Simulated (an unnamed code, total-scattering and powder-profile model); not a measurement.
## A powder scan of AgGeI3

Simulated profile: kinematic lines, pseudo-Voigt shape with a Gaussian part from the instrument and a Lorentzian part 0.9λ/(D cos θ) + 4ε tan θ from the sample; no absorption or asymmetry.

Set-up: Cu Kα1+Kα2 X-rays, λ = 1.5406 Å (Kα1); 5° to 50° in steps of 0.013°; instrument width H² = U tan²θ + V tan θ + W with U = 0.0125, V = -0.00487, W = 0.00355 deg²; strongest peak 10000 counts, Poisson noise, background 2 % of it at low angle. The phase is pure AgGeI3. A made-up structure: cell and coordinates come from a r2SCAN relaxation of a made-up starting structure. Peaks picked from the smoothed scan:

| 2θ (°) | height | FWHM (°) |
| --- | --- | --- |
| 13.914 | 100.0 | 0.231 |
| 19.285 | 18.9 | 0.233 |
| 20.156 | 4.2 | 0.198 |
| 23.098 | 31.4 | 0.248 |
| 24.582 | 30.4 | 0.244 |
| 28.039 | 33.4 | 0.260 |
| 30.843 | 8.9 | 0.243 |
| 32.001 | 33.2 | 0.263 |
| 33.149 | 3.9 | 0.235 |
| 34.786 | 10.9 | 0.282 |
| 35.311 | 4.0 | 0.139 |
| 39.116 | 21.5 | 0.284 |
| 40.978 | 26.3 | 0.351 |
| 42.602 | 6.7 | 0.272 |
| 43.505 | 6.0 | 0.278 |
| 44.397 | 9.6 | 0.309 |
| 45.922 | 4.0 | 0.452 |
| 47.569 | 16.4 | 0.319 |
| 48.384 | 3.3 | 0.239 |

Picked widths are read at half the prominence, so those of peaks with close neighbours or at the end of the range are artefacts. Each line has a Kα2 partner, which isn't picked apart here.

Q: What cell do the peaks give, and how far can it be trusted?

On hexagonal axes (1/d² = 4(h² + hk + k²)/(3a²) + l²/c²) the peaks free of neighbours at other d are 13.914° = 101, 19.285° = 012, 20.156° = 110, 23.098° = 003, 24.582° = 021, 28.039° = 202, 30.843° = 113, 32.001° = 211, 33.149° = 104, 39.116° = 024, 42.602° = 303, 43.505° = 131, 44.397° = 214, 48.384° = 401. Least squares on the picked positions gives a = 8.7991 Å, c = 11.5470 Å, r.m.s. 0.0068° in 2θ. The other picked peaks are weak, overlap or lie at the end of the range, and are left out of the fit. Where Kα1 and Kα2 aren't resolved the maximum lies above the Kα1 position, which biases the cell low.

The simulation used a = 8.8054 Å, c = 11.5490 Å in R3m, with crystallites of 40 nm and microstrain 0.0002; 22 lines above 0.2 % of the strongest lie in the range and 19 maxima were picked. The fitted edges miss the true ones by up to 0.0062 Å.

All indices obey -h+k+l=3n, so the lattice is rhombohedrally centred (R). The space group sets no further condition on zones or rows. Absences alone leave R3, R-3, R32, R3m and R-3m; intensities must choose among them.

Cost of the run (unnamed code, cell relaxation, r2SCAN, AgGeI3, 5 atoms, k-mesh 5×5×5, cutoff 500 eV): 63 s of wall time on 4 threads of AMD EPYC 9R45 (Zen 5), shared host.

[A formula made up here can match a known compound.]
